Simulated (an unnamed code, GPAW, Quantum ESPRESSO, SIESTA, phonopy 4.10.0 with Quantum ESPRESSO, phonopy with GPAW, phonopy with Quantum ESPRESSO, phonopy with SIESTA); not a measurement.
# BeTl (Pm-3m): frozen phonons in the unit cell

Aim: the zone-centre modes of BeTl (Pm-3m) from the forces on displaced atoms, in more than one program.

Main program and level: Quantum ESPRESSO 7.5; DFT LDA, scalar-relativistic, plane waves, JTH PAW pseudopotentials (first level).

The structure was built from a prototype and need not be the compound's stable phase.

## 1. Set-up

The structure is cubic, space group Pm-3m (No. 221). Conventional cell: a = 3.276 Å, b = 3.276 Å, c = 3.276 Å, α = 90.00°, β = 90.00°, γ = 90.00°. Be has 8 Tl at 2.84 Å nearest. Nearest to Tl lie 8 Be at 2.84 Å. Farther neighbours are not listed.

## 2. A first look

A cheap run with smearing and empty bands tells whether the crystal has a gap, which sets the smearing width and the k meshes later on.

This step: DFT LDA, scalar-relativistic, plane waves, PAW; PAW set soft_1 (unnamed code).

Input file input.yaml:

```yaml
crystal:
  lattice:
    - [3.2757326, 0.0, 0.0]
    - [0.0, 3.2757326, 0.0]
    - [0.0, 0.0, 3.2757326]
  atoms:
    - { symbol: Be, position: [0.0, 0.0, 0.0] }
    - { symbol: Tl, position: [0.5, 0.5, 0.5] }
kpoints:
  mp_grid: { grid: [6, 6, 6] }
hamiltonian:
  xc: lda
  pseudopotentials: { kind: paw, paw: { folder: soft_1 }, xc_functional: pbe }
scf:
  occupations: { method: gaussian, width: 0.1 }
output:
  forces: true
  stress: true
  eigenvalues: true
```

Launch:

```
dft run input.yaml --threads 4 --pin off --max-ram 9216MiB --backend cpu --events-out ev --progress --plain --runs-dir out
```

Numbers of over 12 decimals in the logs are rounded to 6 here.

The log of the run:

```text
Engine: dft, aarch64-unknown-linux-gnu
Pseudopotentials: kind: paw
Pseudopotential: Be, paw, valence charge 2, recommended cutoff 420 eV (normal), soft_1/Be.paw
Pseudopotential: Tl, paw, valence charge 13, recommended cutoff 420 eV (normal), soft_1/Tl.paw
Functional definition: SPW92
  exchange = slater_x
  correlation = pw_c
Crystal: 2 atoms, lattice volume = 35.150 Å³
Basis set: ecut = 420 eV, 691 PW (Γ)
Bands: 12, of which v1, the nominal top of the filled ones, is band 8 counted from 1 (7 counted from 0)
Symmetry: 48 space group operations
Space group: Pm-3m (ITA 221), of the structure as read, at distance tolerance 3.3e-5 Å
k-points: 20 of 216
Non-local potential: Be, projectors of the file, l = 0: 2, l = 1: 2, l = 2: 1
Non-local potential: Tl, projectors of the file, l = 0: 2, l = 1: 2, l = 2: 2, l = 3: 1
PAW form: soft (Blöchl's): semilocal exchange-correlation on the pseudo side does not see the compensation charge
[...]
E_ewald      = -1170.513175
  E_core_change = -0.111154  (= ΣΔE_core)
  E_smearing   = -0.004965  (= −TS)
  E_closure    = -0.000000  (closes the sum)
  Σ components = -11234.789895   (vs F -11234.789895, Δ=0.00e0)
--- Forces (eV/Å), atoms counted from 1 ---
  atom   1  Be    -0.00000000    -0.00000000     0.00000000
  atom   2  Tl     0.00000000    -0.00000000     0.00000000
  max |Σ_I F_I| component: 5.34e-30 eV/Å
--- Stress (GPa, compression-positive) ---
        0.085207       0.000000       0.000000
        0.000000       0.085207       0.000000
        0.000000       0.000000       0.085207
  P = ⅓ Tr σ = 0.0852 GPa (0.852 kbar)
--- Band table (eV; the first three rows and the last of 20) ---
  k-point 0: bands = [... 4 lower, -0.5155, -0.3572, 12.5958, 12.5958, 12.5958, 15.3637, 18.7994, 18.7994]
  k-point 1: bands = [... 4 lower, -0.5083, 0.0655, 10.2639, 13.0984, 13.0984, 16.0613, 18.8530, 20.4146]
  k-point 2: bands = [... 4 lower, -0.4940, 1.4003, 6.9924, 14.4765, 14.4765, 16.5981, 18.9838, 19.7995]
  k-point 19: bands = [... 4 lower, -0.1677, 8.8379, 11.2113, 11.2113, 11.2113, 11.8277, 12.0675, 12.0675]
[key lines of the parts left out:]
SCF converged after 6 iterations
Free energy (F): -11234.789895 eV
Fermi energy:    10.755959 eV
```

Run time: 0.45 s. Hardware: 4 threads of Arm Neoverse V1, shared host; peak memory 0.24 GiB; 0.97 s of CPU time.

Numbers from this step:

| Quantity | Value |
| --- | --- |
| pressure | 0.08521 GPa |
| volume per atom | 17.57 Å³ |
| gap on the k-mesh | 0 eV |

No gap opens on this mesh, so smearing is kept; the start stands at 0.085 GPa.

## 3. Relaxing the cell, Quantum ESPRESSO LDA

A level has its own equilibrium cell, which is sought here; levels that aren't relaxed below take the first one's cell. Plane waves with JTH PAW potentials: the basis doesn't move with the atoms and converges with the cutoff.

This step: DFT LDA, scalar-relativistic, plane waves, JTH PAW pseudopotentials (Quantum ESPRESSO 7.5).

Input file relax.py:

```python
import os
import numpy as np
from ase.io import read, write
from ase.calculators.espresso import Espresso, EspressoProfile
from ase.constraints import FixSymmetry
from ase.optimize import BFGS
from ase.filters import FrechetCellFilter

def calculator(label):
    return Espresso(profile=EspressoProfile(command='mpirun -n 4 pw.x -nk 4', pseudo_dir=os.path.abspath('pseudo')), directory=label,
                    pseudopotentials={'Be': 'Be.upf', 'Tl': 'Tl.upf'}, kpts=(12, 12, 12),
                    input_data=dict(ecutwfc=68.0, ecutrho=340.0, occupations='smearing', smearing='fd', degauss=0.00735, conv_thr=1e-10,
                                    mixing_beta=0.7, electron_maxstep=200, tprnfor=True, tstress=True, disk_io='none'))

atoms = read('POSCAR')
atoms.set_constraint(FixSymmetry(atoms, symprec=1e-3))
atoms.calc = calculator('relax')
opt = BFGS(FrechetCellFilter(atoms), trajectory='relax.traj')
if not opt.run(fmax=0.002, steps=80):
    raise RuntimeError('relaxation not converged')
print('cell', atoms.cell.cellpar().round(4), 'volume per atom', round(atoms.get_volume() / len(atoms), 4))
```

Input file POSCAR:

```
Be Tl
 1.0000000000000000
     3.2757326000000000    0.0000000000000000    0.0000000000000000
     0.0000000000000000    3.2757326000000000    0.0000000000000000
     0.0000000000000000    0.0000000000000000    3.2757326000000000
 Be  Tl 
   1   1
Direct
  0.0000000000000000  0.0000000000000000  0.0000000000000000
  0.5000000000000000  0.5000000000000000  0.5000000000000000
```

Launch:

```
python relax.py
```

The log of the run:

```text
[clock times left out]
Step          Energy          fmax
BFGS:    0   -11483.502199        0.004712
BFGS:    1   -11483.502203        0.003179
BFGS:    2   -11483.502213        0.003164
BFGS:    3   -11483.491156        0.274113
BFGS:    4   -11483.502224        0.000533
cell [ 3.2766  3.2766  3.2766 90.     90.     90.    ] volume per atom 17.589
```

Little changed from the start: no atom moved by 0.005 Å and no cell edge by 0.1 %.

Worked out from the results:

```yaml
volume_per_atom: 17.59 Å³
```

The cutoff is raised for this step, since the stress converges more slowly than the forces and a low one would shrink the cell.

## 4. Forces on displaced atoms, Quantum ESPRESSO LDA (own cell)

At the zone centre all cells move alike, so single atoms of the unit cell are moved, by 0.02 Å along the few directions that symmetry leaves unlike.

Input file forces.py:

```python
import os
import numpy as np
from ase.io import read, write
from ase.calculators.espresso import Espresso, EspressoProfile
from glob import glob

def calculator(label):
    return Espresso(profile=EspressoProfile(command='mpirun -n 4 pw.x -nk 4', pseudo_dir=os.path.abspath('pseudo')), directory=label,
                    pseudopotentials={'Be': 'Be.upf', 'Tl': 'Tl.upf'}, kpts=(12, 12, 12),
                    input_data=dict(ecutwfc=50.0, ecutrho=250.0, occupations='smearing', smearing='fd', degauss=0.00735, conv_thr=1e-10,
                                    mixing_beta=0.7, electron_maxstep=200, tprnfor=True, tstress=False, disk_io='none'))

forces = []
for name in sorted(glob('POSCAR-*')):
    atoms = read(name, format='vasp')
    atoms.calc = calculator(name.replace('POSCAR', 'disp'))
    forces.append(atoms.get_forces())
    print(name, 'energy', round(atoms.get_potential_energy(), 6), 'eV  largest force', round(float(abs(forces[-1]).max()), 5), 'eV/A', flush=True)
np.save('forces.npy', np.array(forces))
```

Input file POSCAR:

```
Be Tl
 1.0000000000000000
     3.2766050999999998    0.0000000000000000    0.0000000000000000
     0.0000000000000000    3.2766050999999998    0.0000000000000000
     0.0000000000000000    0.0000000000000000    3.2766050999999998
 Be  Tl 
   1   1
Direct
  0.0000000000000000  0.0000000000000000  0.0000000000000000
  0.5000000000000000  0.5000000000000000  0.5000000000000000
```

Input file displace.py:

```python
import phonopy
from phonopy.interface.calculator import read_crystal_structure, write_supercells_with_displacements

cell, info = read_crystal_structure('POSCAR', interface_mode='vasp')
ph = phonopy.Phonopy(cell, supercell_matrix=[1, 1, 1], primitive_matrix='P')
ph.generate_displacements(distance=0.02)
write_supercells_with_displacements('vasp', ph.supercell, ph.supercells_with_displacements)
ph.save('phonopy_disp.yaml')
print(len(ph.supercells_with_displacements), 'displaced supercells of', len(ph.supercell), 'atoms')
```

Launch:

```
python displace.py
python forces.py
```

The log of the run:

```text
POSCAR-001 energy -11483.468219 eV  largest force 0.01765 eV/A
POSCAR-002 energy -11483.468217 eV  largest force 0.01812 eV/A
```

The largest force component is 0.018 eV/Å. The forces are taken at 50 Ry, well under the cutoff of the relaxation, so they carry a larger basis error.

## 5. From forces to phonons, Quantum ESPRESSO LDA (own cell)

Forces over shifts give the constants, symmetry fills in the rest, and the drift of the forces is removed so that the acoustic modes vanish at Γ.

Input file phonons.py:

```python
import numpy as np
import phonopy

ph = phonopy.load('phonopy_disp.yaml', produce_fc=False, is_nac=False)
f = np.load('forces.npy')
ph.forces = f - f.mean(axis=1, keepdims=True)
ph.produce_force_constants()
ph.symmetrize_force_constants()
ph.run_qpoints([[0, 0, 0]])
print('THz', np.round(ph.qpoints.frequencies[0], 3))
ph.set_irreps([0, 0, 0], degeneracy_tolerance=0.05)
ph.show_irreps()
```

Launch:

```
python phonons.py
```

The log of the run:

```text
THz [-0.    -0.    -0.     5.032  5.032  5.032]

-------------------------------
  Irreducible representations
-------------------------------
q-point: [0. 0. 0.]
Point group: m-3m
Point group at q-point: m-3m

Original rotation matrices:

     1         2         3         4         5         6
 --------  --------  --------  --------  --------  --------
  1  0  0  -1  0  0   0 -1  0   0  1  0  -1  0  0   1  0  0
  0  1  0   0 -1  0   1  0  0  -1  0  0   0 -1  0   0  1  0
  0  0  1   0  0 -1   0  0  1   0  0 -1   0  0  1   0  0 -1

     7         8         9        10        11        12
 --------  --------  --------  --------  --------  --------
  0  1  0   0 -1  0   1  0  0  -1  0  0   0 -1  0   0  1  0
 -1  0  0   1  0  0   0 -1  0   0  1  0  -1  0  0   1  0  0
  0  0  1   0  0 -1   0  0 -1   0  0  1   0  0 -1   0  0  1

    13        14        15        16        17        18
 --------  --------  --------  --------  --------  --------
 -1  0  0   1  0  0   0  1  0   0 -1  0   0  0  1   0  0 -1
  0  1  0   0 -1  0   1  0  0  -1  0  0   1  0  0  -1  0  0
  0  0 -1   0  0  1   0  0 -1   0  0  1   0  1  0   0 -1  0

    19        20        21        22        23        24
 --------  --------  --------  --------  --------  --------
  0  0  1   0  0 -1   0  0  1   0  0 -1   0  0  1   0  0 -1
  0 -1  0   0  1  0  -1  0  0   1  0  0   0  1  0   0 -1  0
  1  0  0  -1  0  0   0 -1  0   0  1  0  -1  0  0   1  0  0

    25        26        27        28        29        30
 --------  --------  --------  --------  --------  --------
  0  0 -1   0  0  1   0  0 -1   0  0  1   0  0 -1   0  0  1
  1  0  0  -1  0  0   0 -1  0   0  1  0  -1  0  0   1  0  0
  0 -1  0   0  1  0  -1  0  0   1  0  0   0  1  0   0 -1  0

    31        32        33        34        35        36
 --------  --------  --------  --------  --------  --------
  0  0 -1   0  0  1   0  1  0   0 -1  0   1  0  0  -1  0  0
[...]
37        38        39        40        41        42
 --------  --------  --------  --------  --------  --------
[...]
43        44        45        46        47        48
 --------  --------  --------  --------  --------  --------
[...]
Transformation matrix:

 1.000  0.000  0.000
 0.000  1.000  0.000
 0.000  0.000  1.000

Rotation matrices after transformation matrix:

     E         i        C4        S4       C4^2       sgh
 --------  --------  --------  --------  --------  --------
[...]
C4        S4       C4^2       sgh       C2        sgd
 --------  --------  --------  --------  --------  --------
[...]
C4^2       sgh       C2        sgd       C3        S6
 --------  --------  --------  --------  --------  --------
[...]
C2        sgd       C3        S6        C4        S4
 --------  --------  --------  --------  --------  --------
[...]
C3        S6        C2        sgd       C3        S6
 --------  --------  --------  --------  --------  --------
[...]
C4        S4        C3        S6        C4        S4
 --------  --------  --------  --------  --------  --------
[...]
0  1  0   0 -1  0   0  0  1   0  0 -1   0  0  1   0  0 -1
  1  0  0  -1  0  0   1  0  0  -1  0  0   0 -1  0   0  1  0

    C3        S6        C2        sgd       C3        S6
 --------  --------  --------  --------  --------  --------
  0 -1  0   0  1  0  -1  0  0   1  0  0   0 -1  0   0  1  0
  0  0  1   0  0 -1   0  0  1   0  0 -1   0  0 -1   0  0  1
 -1  0  0   1  0  0   0  1  0   0 -1  0   1  0  0  -1  0  0

    C2        sgd       C3        S6        C4        S4
 --------  --------  --------  --------  --------  --------
 -1  0  0   1  0  0   0  1  0   0 -1  0   1  0  0  -1  0  0
  0  0 -1   0  0  1   0  0 -1   0  0  1   0  0 -1   0  0  1
  0 -1  0   0  1  0  -1  0  0   1  0  0   0  1  0   0 -1  0

Character table:

  1 (  -0.000): T1u
    ( 3,   0.0) ( 3, 180.0) ( 1,   0.0) ( 1, 180.0) ( 1, 180.0) ( 1,   0.0)
    ( 1,   0.0) ( 1, 180.0) ( 1, 180.0) ( 1,   0.0) ( 1, 180.0) ( 1,   0.0)
    ( 1, 180.0) ( 1,   0.0) ( 1, 180.0) ( 1,   0.0) ( 0,   0.0) ( 0,   0.0)
    ( 1, 180.0) ( 1,   0.0) ( 0,   0.0) ( 0,   0.0) ( 1,   0.0) ( 1, 180.0)
    ( 0,   0.0) ( 0,   0.0) ( 1, 180.0) ( 1,   0.0) ( 0,   0.0) ( 0,   0.0)
    ( 1,   0.0) ( 1, 180.0) ( 0,   0.0) ( 0,   0.0) ( 1,   0.0) ( 1, 180.0)
    ( 0,   0.0) ( 0,   0.0) ( 1, 180.0) ( 1,   0.0) ( 0,   0.0) ( 0,   0.0)
    ( 1, 180.0) ( 1,   0.0) ( 0,   0.0) ( 0,   0.0) ( 1,   0.0) ( 1, 180.0)

  4 (   5.032): T1u
    ( 3,   0.0) ( 3, 180.0) ( 1,   0.0) ( 1, 180.0) ( 1, 180.0) ( 1,   0.0)
    ( 1,   0.0) ( 1, 180.0) ( 1, 180.0) ( 1,   0.0) ( 1, 180.0) ( 1,   0.0)
    ( 1, 180.0) ( 1,   0.0) ( 1, 180.0) ( 1,   0.0) ( 0,   0.0) ( 0,   0.0)
    ( 1, 180.0) ( 1,   0.0) ( 0,   0.0) ( 0,   0.0) ( 1,   0.0) ( 1, 180.0)
    ( 0,   0.0) ( 0,   0.0) ( 1, 180.0) ( 1,   0.0) ( 0,   0.0) ( 0,   0.0)
    ( 1,   0.0) ( 1, 180.0) ( 0,   0.0) ( 0,   0.0) ( 1,   0.0) ( 1, 180.0)
    ( 0,   0.0) ( 0,   0.0) ( 1, 180.0) ( 1,   0.0) ( 0,   0.0) ( 0,   0.0)
    ( 1, 180.0) ( 1,   0.0) ( 0,   0.0) ( 0,   0.0) ( 1,   0.0) ( 1, 180.0)
```

Worked out from the results:

- highest optical zone-centre mode (no LO-TO term): 167.8 cm⁻¹
- lowest optical zone-centre mode: 167.8 cm⁻¹

No LO-TO term; unit eigenvectors of the mass-weighted matrix. Modes at Γ, with each element's share of the kinetic energy:

| mode | frequency (cm⁻¹) | symmetry | Be % | Tl % |
| --- | --- | --- | --- | --- |
| 1 | 0.0 | T1u | 4 | 96 |
| 2 | 0.0 | T1u | 4 | 96 |
| 3 | 0.0 | T1u | 4 | 96 |
| 4 | 167.8 | T1u | 96 | 4 |
| 5 | 167.8 | T1u | 96 | 4 |
| 6 | 167.8 | T1u | 96 | 4 |

Displacements in mode 6 (167.8 cm⁻¹), the largest set to 1:
```
Be1  0.00  1.00  0.00
Tl2  0.00 -0.04  0.00
```

The lowest optical mode at Γ lies at 168 cm⁻¹.

## 6. Relaxing the cell, GPAW LDA

A level has its own equilibrium cell, which is sought here; levels that aren't relaxed below take the first one's cell. Plane waves don't move with the atoms and converge with the cutoff; the PAW setups add fixed atomic parts.

This step: DFT LDA, scalar-relativistic, plane waves, GPAW PAW setups (GPAW 26.7.0).

Input file relax.py:

```python
import os
import numpy as np
from ase.io import read, write
from gpaw import GPAW, PW, FermiDirac
from ase.constraints import FixSymmetry
from ase.optimize import BFGS
from ase.filters import FrechetCellFilter

def calculator(label):
    return GPAW(mode=PW(850), xc='LDA', kpts={'size': (12, 12, 12), 'gamma': True}, occupations=FermiDirac(0.1),
                convergence={'forces': 1e-4, 'density': 1e-7}, maxiter=200, txt=label + '.txt')

atoms = read('POSCAR')
atoms.set_constraint(FixSymmetry(atoms, symprec=1e-3))
atoms.calc = calculator('relax')
opt = BFGS(FrechetCellFilter(atoms), trajectory='relax.traj')
if not opt.run(fmax=0.002, steps=80):
    raise RuntimeError('relaxation not converged')
print('cell', atoms.cell.cellpar().round(4), 'volume per atom', round(atoms.get_volume() / len(atoms), 4))
```

POSCAR is that of step 4.

Launch:

```
mpirun -n 4 gpaw python relax.py
```

The log of the run:

```text
[clock times left out]
Step          Energy          fmax
BFGS:    0       -5.866187        0.027834
BFGS:    1       -5.866217        0.023722
BFGS:    2       -5.866287        0.000118
cell [ 3.2722  3.2722  3.2722 90.     90.     90.    ] volume per atom 17.5182
cell [ 3.2722  3.2722  3.2722 90.     90.     90.    ] volume per atom 17.5182
cell [ 3.2722  3.2722  3.2722 90.     90.     90.    ] volume per atom 17.5182
cell [ 3.2722  3.2722  3.2722 90.     90.     90.    ] volume per atom 17.5182
```

Relaxation path:

| step | energy less that of the first step (eV) | volume (Å³) |
| --- | --- | --- |
| 1 | 0.0000 | 35.18 |
| 2 | 0.0000 | 35.16 |
| 3 | -0.0001 | 35.04 |

| conventional cell, symmetrised | before | after | change |
| --- | --- | --- | --- |
| a (Å) | 3.277 | 3.272 | -0.1 % |
| b (Å) | 3.277 | 3.272 | -0.1 % |
| c (Å) | 3.277 | 3.272 | -0.1 % |
| volume (Å³/atom) | 17.59 | 17.52 | -0.4 % |

Final coordinates:

```cif
data_structure
_symmetry_space_group_name_H-M 'P 1'
_symmetry_Int_Tables_number 1
_cell_length_a 3.2722
_cell_length_b 3.2722
_cell_length_c 3.2722
_cell_angle_alpha 90.000
_cell_angle_beta 90.000
_cell_angle_gamma 90.000
_cell_volume 35.04
loop_
_atom_site_label
_atom_site_type_symbol
_atom_site_fract_x
_atom_site_fract_y
_atom_site_fract_z
_atom_site_occupancy
Be1 Be 0.00000 0.00000 0.00000 1
Tl2 Tl 0.50000 0.50000 0.50000 1
```

Worked out from the results:

| Item | Value |
| --- | --- |
| volume per atom | 17.52 Å³ |

Its volume is 0.4 % below that of the first level. The cutoff is raised for this step, since the stress converges more slowly than the forces and a low one would shrink the cell.

## 7. Forces on displaced atoms, GPAW LDA (own cell)

Input file forces.py:

```python
import os
import numpy as np
from ase.io import read, write
from gpaw import GPAW, PW, FermiDirac
from glob import glob
from ase.parallel import parprint, world

def calculator(label):
    return GPAW(mode=PW(650), xc='LDA', kpts={'size': (12, 12, 12), 'gamma': True}, occupations=FermiDirac(0.1),
                convergence={'forces': 1e-4, 'density': 1e-7}, maxiter=200, txt=label + '.txt')

forces = []
for name in sorted(glob('POSCAR-*')):
    atoms = read(name, format='vasp')
    atoms.calc = calculator(name.replace('POSCAR', 'disp'))
    forces.append(atoms.get_forces())
    parprint(name, 'energy', round(atoms.get_potential_energy(), 6), 'eV  largest force', round(float(abs(forces[-1]).max()), 5), 'eV/A', flush=True)
if world.rank == 0:
    np.save('forces.npy', np.array(forces))
```

Input file POSCAR:

```
Be Tl
 1.0000000000000000
     3.2721979999999999    0.0000000000000000    0.0000000000000000
     0.0000000000000000    3.2721979999999999    0.0000000000000000
     0.0000000000000000    0.0000000000000000    3.2721979999999999
 Be  Tl 
   1   1
Direct
  0.0000000000000000  0.0000000000000000  0.0000000000000000
  0.5000000000000000  0.5000000000000000  0.5000000000000000
```

displace.py is that of step 4.

Launch:

```
python displace.py
mpirun -n 4 gpaw python forces.py
```

The log of the run:

```text
POSCAR-001 energy -5.851698 eV  largest force 0.01754 eV/A
POSCAR-002 energy -5.851698 eV  largest force 0.01754 eV/A
```

Numbers from this step:

```yaml
net_force_left_over_by_displaced_cell: 0, 0 eV/Å
```

The largest force component is 0.018 eV/Å. The forces are taken at 650 eV, well under the cutoff of the relaxation, so they carry a larger basis error.

(Continued in part 2 of 3.)

[Host names and launcher messages were left out of these logs when they were recorded.]

[Logs are printed without paths, hosts, clocks, repeated set-up lines and the standing remarks that a program may print on its own settings, such as how far it seeks lower states.]

[Hosts, paths, dates, database ids (printed as entryN), source tags and the programs' standing remarks are cut or masked in the printed files.]
